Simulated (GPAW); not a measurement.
### The basis that the transmission of a Rh chain with one B atom in line needs

The cell holds 15 atoms: 14 Rh and 1 B. Its edges and angles: a = 9.000 Å, b = 9.000 Å, c = 33.707 Å, α = 90.0°, β = 90.0°, γ = 90.0°. Regions: left lead, 7 atoms (7 Rh); channel, 1 atom (1 B); right lead, 7 atoms (7 Rh). Vacuum lies along a and b. The structure is stacked along c, and the current runs across the ab planes.

```yaml
method: GPAW LCAO, PAW setups; Landauer transmission from Green's functions with principal layers (ASE), zero bias (and 1 further level or step)
program: GPAW 26.7.0
settings_of_one_run: DZP basis, PBE, grid spacing 0.2 Å, smearing width 0.1 eV, energies (-3, 3, 0.075) eV, broadening 0.0001 eV, 1×1×3 SCF mesh, 10 k-points along the leads, period 11.5 Å, temperature 200 K, bias (0.1, 0.2, 0.5, 1, 1.5, 2) V
cost: 6 runs, 12 min in all on 1 thread of AMD EPYC 9R45, shared host (the runs of this entry)
notes: The geometry was built from estimated bond lengths and not relaxed, so the numbers describe this model structure. The run had no spin polarisation, so a magnetic state, which chains and small molecules with open shells often have, wasn’t tested. The currents use the zero-bias T(E) throughout, which holds only while the bias is small against the distance to the nearest feature.
conductance: 2.42 G₀
transmission_at_the_fermi_level_mean_of_the_spins: 2.41
```

In the dzp basis the junction conducts 2.42 G₀ at 200 K, with T = 2.41 a spin at the Fermi level; the sz basis reaches that conductance within 10 %. At the Fermi level the three most open eigenchannels pass 1.00, 0.71 and 0.71.

[Logs are printed without paths, hosts, clocks, repeated set-up lines and the standing remarks that a program may print on its own settings, such as how far it seeks lower states.]

[Hosts, paths, dates, database ids (printed as entryN), source tags and the programs' standing remarks are cut or masked in the printed files.]
